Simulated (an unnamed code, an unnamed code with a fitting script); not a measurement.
# GaN (F-43m): converging an RPA energy, part 2 of 4

How far must mesh and response cutoff go for RPA on GaN (F-43m)?

unnamed code; EXX+RPA on LDA, plane waves, norm-conserving pseudopotentials.

So far. Step 7 (Response cutoff, 4×4×4 mesh, cutoffs to 240 eV, 202 …): Extrapolated from these cutoffs, the correlation energy is -18.72 eV per atom (fit error 0.09); such a limit moves with the range of cutoffs.

In doubt: RPA on norm-conserving files with a d shell is listed as unsure, so the values of those runs are not to be relied on.

**8. Bands, 4×4×4 mesh, cutoffs to 160 eV, 12 empty bands**

File input.yaml:

```yaml
crystal:
  lattice:
    - [0.0, 2.25350061, 2.25350061]
    - [2.25350061, 0.0, 2.25350061]
    - [2.25350061, 2.25350061, 0.0]
  atoms:
    - { symbol: Ga, position: [0.0, 0.0, 0.0] }
    - { symbol: "N", position: [0.25, 0.25, 0.25] }
kpoints:
  mp_grid: { grid: [4, 4, 4] }
hamiltonian:
  xc: lda
  pseudopotentials: { kind: nc, xc_functional: pbe }
scf:
  occupations: { method: fixed }
  lower_state_search: "off"
  convergence: { dr2_threshold: 1.0e-09 }
output:
  rpa_energy:
    ecut_chi_ladder: [96, 112, 128, 144, 160]
    long_wavelength: optical_limit
    n_empty_bands: 12
basis:
  ecutwfc: 1240.0
  xc_grid: 3
```

On the command line:

```console
> dft run input.yaml --threads 4 --pin off --max-ram 18432MiB --backend cpu --events-out ev --progress --plain --runs-dir out
```

Log:

```text
[...]
Crystal: 2 atoms, lattice volume = 22.888 Å³
Basis set: ecut = 1240 eV, 2229 PW (Γ), exchange–correlation on 120×120×120 points (27 copies of the dense FFT grid, shifted against one another)
Bands: 13, of which v1, the nominal top of the filled ones, is band 9 counted from 1 (8 counted from 0)
Symmetry: 24 space group operations
[...]
k-points: 8 of 64 (time reversal used)
[...]
( 0.0000,  0.2500, -0.2500)    0.98577     0.144099           0.100628   0.083754
    ( 0.0000,  0.2500,  0.5000)    1.15592     0.185467           0.125169   0.112398
    ( 0.0000,  0.0000,  0.5000)    1.20732     0.194171           0.128311   0.119428
    ( 0.0000,  0.5000,  0.5000)    1.39409     0.245940           0.156638   0.157437
  core–valence xc dropped  : E_EXX =     -1959.227194 eV   E_EXX+RPA =     -1994.062495 eV
  core–valence xc semilocal: E_EXX =     -2304.981339 eV   E_EXX+RPA =     -2339.816640 eV
[key lines of the parts left out:]
SCF converged after 8 iterations
Free energy (F): -2366.127068 eV
Fermi energy:    10.355736 eV
```

Elapsed: 7 s, on 4 threads of Arm Neoverse V2, shared host; peak memory 0.34 GiB.

Numbers from this step:

```yaml
exact_exchange_energy: -249.0539 eV
rpa_correlation_energy: -34.84 eV
```

Extrapolated from these cutoffs, the correlation energy is -17.42 eV per atom (fit error 0.20); such a limit moves with the range of cutoffs.

**9. Bands, 4×4×4 mesh, cutoffs to 160 eV, 12 empty bands, volume +5 %**

input.yaml: that of step 8 with these lines changed.

```diff
@@ -2,5 +2,5 @@
   lattice:
-    - [0.0, 2.25350061, 2.25350061]
-    - [2.25350061, 0.0, 2.25350061]
-    - [2.25350061, 2.25350061, 0.0]
+    - [0.0, 2.2904498101, 2.2904498101]
+    - [2.2904498101, 0.0, 2.2904498101]
+    - [2.2904498101, 2.2904498101, 0.0]
   atoms:
```

Log:

```text
[...]
Crystal: 2 atoms, lattice volume = 24.032 Å³
Basis set: ecut = 1240 eV, 2421 PW (Γ), exchange–correlation on 120×120×120 points (27 copies of the dense FFT grid, shifted against one another)
Bands: 13, of which v1, the nominal top of the filled ones, is band 9 counted from 1 (8 counted from 0)
Symmetry: 24 space group operations
[...]
k-points: 8 of 64 (time reversal used)
[...]
( 0.0000,  0.2500, -0.2500)    0.96987     0.142820           0.100077   0.082579
    ( 0.0000,  0.2500,  0.5000)    1.13727     0.183664           0.124357   0.110797
    ( 0.0000,  0.0000,  0.5000)    1.18784     0.192055           0.127284   0.117724
    ( 0.0000,  0.5000,  0.5000)    1.37161     0.243318           0.155434   0.155167
  core–valence xc dropped  : E_EXX =     -1959.109655 eV   E_EXX+RPA =     -1994.046279 eV
  core–valence xc semilocal: E_EXX =     -2304.833232 eV   E_EXX+RPA =     -2339.769857 eV
[key lines of the parts left out:]
SCF converged after 8 iterations
Free energy (F): -2366.055836 eV
Fermi energy:    9.583406 eV
```

Run time: 6.1 s. Hardware: 4 threads; peak memory 0.34 GiB.

This step gave:

```
exact exchange energy  : -248.0404 eV
RPA correlation energy : -34.94 eV
```

Extrapolated from these cutoffs, the correlation energy is -17.47 eV per atom (fit error 0.22); such a limit moves with the range of cutoffs.

**10. Bands, 4×4×4 mesh, cutoffs to 160 eV, 31 empty bands**

input.yaml, the sections that differ from step 9:

```yaml
crystal:
  lattice:
    - [0.0, 2.25350061, 2.25350061]
    - [2.25350061, 0.0, 2.25350061]
    - [2.25350061, 2.25350061, 0.0]
  atoms:
    - { symbol: Ga, position: [0.0, 0.0, 0.0] }
    - { symbol: "N", position: [0.25, 0.25, 0.25] }
output:
  rpa_energy:
    ecut_chi_ladder: [96, 112, 128, 144, 160]
    long_wavelength: optical_limit
    n_empty_bands: 31
# kpoints, hamiltonian, scf, basis: as in step 9
```

Log:

```text
[...]
Crystal: 2 atoms, lattice volume = 22.888 Å³
Basis set: ecut = 1240 eV, 2229 PW (Γ), exchange–correlation on 120×120×120 points (27 copies of the dense FFT grid, shifted against one another)
Bands: 13, of which v1, the nominal top of the filled ones, is band 9 counted from 1 (8 counted from 0)
Symmetry: 24 space group operations
[...]
k-points: 8 of 64 (time reversal used)
[...]
( 0.0000,  0.2500, -0.2500)    0.98577     0.144099           0.115743   0.083808
    ( 0.0000,  0.2500,  0.5000)    1.15592     0.185467           0.146500   0.112469
    ( 0.0000,  0.0000,  0.5000)    1.20732     0.194171           0.151612   0.119498
    ( 0.0000,  0.5000,  0.5000)    1.39409     0.245940           0.189370   0.157546
  core–valence xc dropped  : E_EXX =     -1959.227194 eV   E_EXX+RPA =     -1993.865283 eV
  core–valence xc semilocal: E_EXX =     -2304.981339 eV   E_EXX+RPA =     -2339.619428 eV
[key lines of the parts left out:]
SCF converged after 8 iterations
Free energy (F): -2366.127068 eV
Fermi energy:    10.355736 eV
```

Elapsed: 5 s, on 4 threads; peak memory 0.35 GiB.

Numbers from this step:

```
exact exchange energy  : -249.0539 eV
RPA correlation energy : -34.64 eV
```

Extrapolated from these cutoffs, the correlation energy is -17.32 eV per atom (fit error 0.20); such a limit moves with the range of cutoffs.

**11. Bands, 4×4×4 mesh, cutoffs to 160 eV, 33 empty bands, volume +5 %**

input.yaml, the sections that differ from step 10:

```yaml
crystal:
  lattice:
    - [0.0, 2.2904498101, 2.2904498101]
    - [2.2904498101, 0.0, 2.2904498101]
    - [2.2904498101, 2.2904498101, 0.0]
  atoms:
    - { symbol: Ga, position: [0.0, 0.0, 0.0] }
    - { symbol: "N", position: [0.25, 0.25, 0.25] }
output:
  rpa_energy:
    ecut_chi_ladder: [96, 112, 128, 144, 160]
    long_wavelength: optical_limit
    n_empty_bands: 33
# kpoints, hamiltonian, scf, basis: as in step 10
```

Log:

```text
[...]
Crystal: 2 atoms, lattice volume = 24.032 Å³
Basis set: ecut = 1240 eV, 2421 PW (Γ), exchange–correlation on 120×120×120 points (27 copies of the dense FFT grid, shifted against one another)
Bands: 13, of which v1, the nominal top of the filled ones, is band 9 counted from 1 (8 counted from 0)
Symmetry: 24 space group operations
[...]
k-points: 8 of 64 (time reversal used)
[...]
( 0.0000,  0.2500, -0.2500)    0.96987     0.142820           0.115940   0.082639
    ( 0.0000,  0.2500,  0.5000)    1.13727     0.183664           0.146697   0.110877
    ( 0.0000,  0.0000,  0.5000)    1.18784     0.192055           0.151710   0.117804
    ( 0.0000,  0.5000,  0.5000)    1.37161     0.243318           0.189608   0.155288
  core–valence xc dropped  : E_EXX =     -1959.109655 eV   E_EXX+RPA =     -1993.832727 eV
  core–valence xc semilocal: E_EXX =     -2304.833232 eV   E_EXX+RPA =     -2339.556305 eV
[key lines of the parts left out:]
SCF converged after 8 iterations
Free energy (F): -2366.055836 eV
Fermi energy:    9.583406 eV
```

It took 4.9 s on 4 threads; peak memory 0.35 GiB.

Numbers from this step:

```yaml
exact_exchange_energy: -248.0404 eV
rpa_correlation_energy: -34.72 eV
```

Extrapolated from these cutoffs, the correlation energy is -17.36 eV per atom (fit error 0.22); such a limit moves with the range of cutoffs.

**12. k mesh, 3×3×3 mesh, cutoffs to 160 eV, 105 empty bands**

input.yaml, the sections that differ from step 11:

```yaml
crystal:
  lattice:
    - [0.0, 2.25350061, 2.25350061]
    - [2.25350061, 0.0, 2.25350061]
    - [2.25350061, 2.25350061, 0.0]
  atoms:
    - { symbol: Ga, position: [0.0, 0.0, 0.0] }
    - { symbol: "N", position: [0.25, 0.25, 0.25] }
kpoints:
  mp_grid: { grid: [3, 3, 3] }
output:
  rpa_energy:
    ecut_chi_ladder: [96, 112, 128, 144, 160]
    long_wavelength: optical_limit
    n_empty_bands: 105
# hamiltonian, scf, basis: as in step 11
```

Log:

```text
[...]
Crystal: 2 atoms, lattice volume = 22.888 Å³
Basis set: ecut = 1240 eV, 2229 PW (Γ), exchange–correlation on 120×120×120 points (27 copies of the dense FFT grid, shifted against one another)
Bands: 13, of which v1, the nominal top of the filled ones, is band 9 counted from 1 (8 counted from 0)
Symmetry: 24 space group operations
[...]
k-points: 4 of 27 (time reversal used)
[...]
E_c(E_cut→∞)            =       -34.648170 ± 0.386197 eV  (E_cut^-3/2 fit over 5 rungs)
[...]
( 0.0000,  0.0000,  0.3333)    0.80488     0.100620           0.093818   0.056780
    ( 0.0000,  0.3333,  0.3333)    0.92940     0.130649           0.121568   0.075541
    ( 0.0000,  0.3333, -0.3333)    1.31436     0.224261           0.206002   0.140950
  core–valence xc dropped  : E_EXX =     -1959.044863 eV   E_EXX+RPA =     -1993.693033 eV
  core–valence xc semilocal: E_EXX =     -2304.821743 eV   E_EXX+RPA =     -2339.469913 eV
[key lines of the parts left out:]
SCF converged after 8 iterations
Free energy (F): -2365.876043 eV
Fermi energy:    10.476634 eV
```

The job ended after 3 s (4 threads; peak memory 0.51 GiB).

This step gave:

- exact exchange energy: -249.3229 eV
- RPA correlation energy: -34.65 eV

Extrapolated from these cutoffs, the correlation energy is -17.32 eV per atom (fit error 0.19); such a limit moves with the range of cutoffs.

**13. k mesh, 3×3×3 mesh, cutoffs to 160 eV, 110 empty bands, volume +5 %**

input.yaml, the sections that differ from step 12:

```yaml
crystal:
  lattice:
    - [0.0, 2.2904498101, 2.2904498101]
    - [2.2904498101, 0.0, 2.2904498101]
    - [2.2904498101, 2.2904498101, 0.0]
  atoms:
    - { symbol: Ga, position: [0.0, 0.0, 0.0] }
    - { symbol: "N", position: [0.25, 0.25, 0.25] }
output:
  rpa_energy:
    ecut_chi_ladder: [96, 112, 128, 144, 160]
    long_wavelength: optical_limit
    n_empty_bands: 110
# kpoints, hamiltonian, scf, basis: as in step 12
```

Log:

```text
[...]
Crystal: 2 atoms, lattice volume = 24.032 Å³
Basis set: ecut = 1240 eV, 2421 PW (Γ), exchange–correlation on 120×120×120 points (27 copies of the dense FFT grid, shifted against one another)
Bands: 13, of which v1, the nominal top of the filled ones, is band 9 counted from 1 (8 counted from 0)
Symmetry: 24 space group operations
[...]
k-points: 4 of 27 (time reversal used)
[...]
E_c(E_cut→∞)            =       -34.784257 ± 0.418180 eV  (E_cut^-3/2 fit over 5 rungs)
[...]
( 0.0000,  0.0000,  0.3333)    0.79190     0.099750           0.093184   0.055972
    ( 0.0000,  0.3333,  0.3333)    0.91440     0.129534           0.120770   0.074466
    ( 0.0000,  0.3333, -0.3333)    1.29316     0.221932           0.204310   0.138904
  core–valence xc dropped  : E_EXX =     -1958.931704 eV   E_EXX+RPA =     -1993.715961 eV
  core–valence xc semilocal: E_EXX =     -2304.677974 eV   E_EXX+RPA =     -2339.462231 eV
[key lines of the parts left out:]
SCF converged after 8 iterations
Free energy (F): -2365.807050 eV
Fermi energy:    9.705790 eV
```

The job ended after 3.2 s (4 threads; peak memory 0.54 GiB).

This step gave:

| Item | Value |
| --- | --- |
| exact exchange energy | -248.3122 eV |
| RPA correlation energy | -34.78 eV |

Extrapolated from these cutoffs, the correlation energy is -17.39 eV per atom (fit error 0.21); such a limit moves with the range of cutoffs.

**14. k mesh, 5×5×5 mesh, cutoffs to 160 eV, 105 empty bands**

input.yaml, the sections that differ from step 13:

```yaml
crystal:
  lattice:
    - [0.0, 2.25350061, 2.25350061]
    - [2.25350061, 0.0, 2.25350061]
    - [2.25350061, 2.25350061, 0.0]
  atoms:
    - { symbol: Ga, position: [0.0, 0.0, 0.0] }
    - { symbol: "N", position: [0.25, 0.25, 0.25] }
kpoints:
  mp_grid: { grid: [5, 5, 5] }
output:
  rpa_energy:
    ecut_chi_ladder: [96, 112, 128, 144, 160]
    long_wavelength: optical_limit
    n_empty_bands: 105
# hamiltonian, scf, basis: as in step 13
```

Log:

```text
[...]
Crystal: 2 atoms, lattice volume = 22.888 Å³
Basis set: ecut = 1240 eV, 2229 PW (Γ), exchange–correlation on 120×120×120 points (27 copies of the dense FFT grid, shifted against one another)
Bands: 13, of which v1, the nominal top of the filled ones, is band 9 counted from 1 (8 counted from 0)
Symmetry: 24 space group operations
[...]
k-points: 10 of 125 (time reversal used)
[...]
( 0.0000,  0.2000, -0.2000)    0.78862     0.099984           0.093445   0.055210
    ( 0.0000,  0.2000,  0.4000)    0.92474     0.130503           0.121500   0.074655
    ( 0.0000,  0.0000,  0.4000)    0.96586     0.137337           0.127512   0.079982
    ( 0.0000,  0.4000,  0.4000)    1.11528     0.176536           0.163413   0.106093
  core–valence xc dropped  : E_EXX =     -1959.255411 eV   E_EXX+RPA =     -1993.871450 eV
  core–valence xc semilocal: E_EXX =     -2305.002702 eV   E_EXX+RPA =     -2339.618741 eV
[key lines of the parts left out:]
SCF converged after 8 iterations
Free energy (F): -2366.179878 eV
Fermi energy:    10.321095 eV
```

Wall time 19 s (4 threads); peak memory 0.54 GiB; 69 s of CPU time.

Numbers from this step:

| Property | Result |
| --- | --- |
| exact exchange energy | -248.9708 eV |
| RPA correlation energy | -34.62 eV |

Extrapolated from these cutoffs, the correlation energy is -17.31 eV per atom (fit error 0.21); such a limit moves with the range of cutoffs.

**15. k mesh, 5×5×5 mesh, cutoffs to 160 eV, 110 empty bands, volume +5 %**

input.yaml, the sections that differ from step 14:

```yaml
crystal:
  lattice:
    - [0.0, 2.2904498101, 2.2904498101]
    - [2.2904498101, 0.0, 2.2904498101]
    - [2.2904498101, 2.2904498101, 0.0]
  atoms:
    - { symbol: Ga, position: [0.0, 0.0, 0.0] }
    - { symbol: "N", position: [0.25, 0.25, 0.25] }
output:
  rpa_energy:
    ecut_chi_ladder: [96, 112, 128, 144, 160]
    long_wavelength: optical_limit
    n_empty_bands: 110
# kpoints, hamiltonian, scf, basis: as in step 14
```

Log:

```text
[...]
Crystal: 2 atoms, lattice volume = 24.032 Å³
Basis set: ecut = 1240 eV, 2421 PW (Γ), exchange–correlation on 120×120×120 points (27 copies of the dense FFT grid, shifted against one another)
Bands: 13, of which v1, the nominal top of the filled ones, is band 9 counted from 1 (8 counted from 0)
Symmetry: 24 space group operations
[...]
k-points: 10 of 125 (time reversal used)
[...]
( 0.0000,  0.2000, -0.2000)    0.77590     0.099229           0.092932   0.054433
    ( 0.0000,  0.2000,  0.4000)    0.90982     0.129403           0.120732   0.073599
    ( 0.0000,  0.0000,  0.4000)    0.95028     0.136028           0.126564   0.078824
    ( 0.0000,  0.4000,  0.4000)    1.09728     0.174876           0.162233   0.104616
  core–valence xc dropped  : E_EXX =     -1959.137124 eV   E_EXX+RPA =     -1993.731673 eV
  core–valence xc semilocal: E_EXX =     -2304.853837 eV   E_EXX+RPA =     -2339.448386 eV
[key lines of the parts left out:]
SCF converged after 8 iterations
Free energy (F): -2366.108851 eV
Fermi energy:    9.548094 eV
```

Elapsed: 20 s, on 4 threads; peak memory 0.56 GiB; 75 s of CPU time.

This step gave:

```
exact exchange energy  : -247.9560 eV
RPA correlation energy : -34.59 eV
```

Extrapolated from these cutoffs, the correlation energy is -17.30 eV per atom (fit error 0.21); such a limit moves with the range of cutoffs.

**16. Long-wave term, 4×4×4 mesh, cutoffs to 160 eV, 105 empty bands**

input.yaml, the sections that differ from step 15:

```yaml
crystal:
  lattice:
    - [0.0, 2.25350061, 2.25350061]
    - [2.25350061, 0.0, 2.25350061]
    - [2.25350061, 2.25350061, 0.0]
  atoms:
    - { symbol: Ga, position: [0.0, 0.0, 0.0] }
    - { symbol: "N", position: [0.25, 0.25, 0.25] }
kpoints:
  mp_grid: { grid: [4, 4, 4] }
output:
  rpa_energy:
    ecut_chi_ladder: [96, 112, 128, 144, 160]
    long_wavelength: neglected
    n_empty_bands: 105
# hamiltonian, scf, basis: as in step 15
```

Log:

```text
[...]
Crystal: 2 atoms, lattice volume = 22.888 Å³
Basis set: ecut = 1240 eV, 2229 PW (Γ), exchange–correlation on 120×120×120 points (27 copies of the dense FFT grid, shifted against one another)
Bands: 13, of which v1, the nominal top of the filled ones, is band 9 counted from 1 (8 counted from 0)
Symmetry: 24 space group operations
[...]
k-points: 8 of 64 (time reversal used)
[...]
( 0.0000,  0.5000,  0.5000)    1.39409     0.245940           0.225309   0.157572
  core–valence xc dropped  : E_EXX =     -1959.441706 eV   E_EXX+RPA =     -1993.870224 eV
  core–valence xc semilocal: E_EXX =     -2305.195851 eV   E_EXX+RPA =     -2339.624368 eV
  What `neglected` leaves out at Γ, estimated from the transfers near it (neglected_term; without a bound, in no energy above): E_x +0.207399 eV, E_c -0.077973 eV
    E_EXX+RPA with both: -1993.740797 eV (core–valence xc dropped), -2339.494942 eV (semilocal)
[key lines of the parts left out:]
SCF converged after 8 iterations
Free energy (F): -2366.127068 eV
Fermi energy:    10.355736 eV
```

Run time: 8.5 s. Hardware: 4 threads; peak memory 0.51 GiB.

This step gave:

```yaml
exact_exchange_energy: -249.2684 eV
rpa_correlation_energy: -34.43 eV
```

Extrapolated from these cutoffs, the correlation energy is -17.21 eV per atom (fit error 0.20); such a limit moves with the range of cutoffs.

**17. Long-wave term, 4×4×4 mesh, cutoffs to 160 eV, 110 empty bands, volume +5 %**

input.yaml, the sections that differ from step 16:

```yaml
crystal:
  lattice:
    - [0.0, 2.2904498101, 2.2904498101]
    - [2.2904498101, 0.0, 2.2904498101]
    - [2.2904498101, 2.2904498101, 0.0]
  atoms:
    - { symbol: Ga, position: [0.0, 0.0, 0.0] }
    - { symbol: "N", position: [0.25, 0.25, 0.25] }
output:
  rpa_energy:
    ecut_chi_ladder: [96, 112, 128, 144, 160]
    long_wavelength: neglected
    n_empty_bands: 110
# kpoints, hamiltonian, scf, basis: as in step 16
```

Log:

```text
[...]
Crystal: 2 atoms, lattice volume = 24.032 Å³
Basis set: ecut = 1240 eV, 2421 PW (Γ), exchange–correlation on 120×120×120 points (27 copies of the dense FFT grid, shifted against one another)
Bands: 13, of which v1, the nominal top of the filled ones, is band 9 counted from 1 (8 counted from 0)
Symmetry: 24 space group operations
[...]
k-points: 8 of 64 (time reversal used)
[...]
( 0.0000,  0.2500, -0.2500)    0.96987     0.142820           0.132975   0.082648
    ( 0.0000,  0.2500,  0.5000)    1.13727     0.183664           0.170099   0.110891
    ( 0.0000,  0.0000,  0.5000)    1.18784     0.192055           0.177245   0.117817
    ( 0.0000,  0.5000,  0.5000)    1.37161     0.243318           0.223522   0.155310
  core–valence xc dropped  : E_EXX =     -1959.319913 eV   E_EXX+RPA =     -1993.835624 eV
  core–valence xc semilocal: E_EXX =     -2305.043491 eV   E_EXX+RPA =     -2339.559202 eV
[...]
[key lines of the parts left out:]
SCF converged after 8 iterations
Free energy (F): -2366.055836 eV
Fermi energy:    9.583406 eV
```

The job ended after 9.1 s (4 threads; peak memory 0.54 GiB).

Numbers from this step:

```
exact exchange energy  : -248.2507 eV
RPA correlation energy : -34.52 eV
```

Extrapolated from these cutoffs, the correlation energy is -17.26 eV per atom (fit error 0.21); such a limit moves with the range of cutoffs.

[end of part 2 of 4]

[Paths, hosts, dates, memory and timing lines, banners, echoed tables and standing remarks are left out of the program output.]

[Logs are printed without paths, hosts, clocks, repeated set-up lines and the standing remarks that a program may print on its own settings, such as how far it seeks lower states.]

[Runs of the session that timed out or met a known fault of the program may be left out.]

[Hosts, paths, dates, database ids (printed as entryN), source tags and the programs' standing remarks are cut or masked in the printed files.]
